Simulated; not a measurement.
# Calculated records

```xyz
2
Lattice="0.000 3.396 3.396 3.396 0.000 3.396 3.396 3.396 0.000" Properties=species:S:1:pos:R:3 pbc="T T T" subject="YSb (model cell, started as zinc blende): phonons and vibrational spectra" method="DFT LDA, scalar-relativistic, plane waves, PAW" program="unnamed code" settings_of_one_run="cutoff 420 eV, 8×8×8 k-mesh, 4×4×4 q-mesh, fixed occupations" cost="4 runs, 4 min in all on 4 threads of Arm Neoverse V2, shared host (the runs of this entry)" notes="The structure was built from a prototype and need not be the compound’s stable phase. The program’s warnings: phonon interpolation lacks quadrupole term and vibrations at or below zero. The program warns that the interpolation holds no quadrupole term, so branches close to Γ can be off in this crystal. Spin-orbit coupling is left out, which can matter for the heavy elements here. The starting cell was built on a prototype and not taken from a measurement, so the phase need not exist. With the macroscopic field of the longitudinal modes the top of the zone-centre spectrum lies at 204 cm⁻¹, against 174 cm⁻¹ without it. Averaged over orientations, the strongest Raman line at 532 nm and 300 K is at 174 cm⁻¹, among the modes without the field; their longitudinal partners can be Raman active too. The tensors are the static, non-resonant ones, while 532 nm light (2.33 eV) lies above the computed gap. These are harmonic frequencies at zero temperature: anharmonic shifts, linewidths and thermal expansion are left out." space_group_after_relaxation_within_0p01_a="F-43m" volume_per_atom="39.2 Å³" gap_on_the_k_mesh="1.31 eV" highest_optical_mode_at_the_zone_centre_no_lo_to_term="174 cm⁻¹" top_of_the_zone_centre_spectrum_with_the_field="204 cm⁻¹" lowest_optical_zone_centre_mode="174 cm⁻¹" mean_high_frequency_dielectric_constant="8.13" mean_static_dielectric_constant="11.1" largest_born_charge_third_of_the_trace="2.72 e" lowest_mode_on_the_q_mesh_acoustic_modes_at_gamma_apart="13.2 cm⁻¹" highest_frequency_on_the_path_or_at_a_solved_wavevector="204 cm⁻¹" imaginary_modes_on_the_4x4x4_q_mesh="none"
Y     0.000    0.000    0.000
Sb    1.698    1.698    1.698
```

[Logs are printed without paths, hosts, clocks, repeated set-up lines and the standing remarks that a program may print on its own settings, such as how far it seeks lower states.]

[Hosts, paths, dates, database ids (printed as entryN), source tags and the programs' standing remarks are cut or masked in the printed files.]
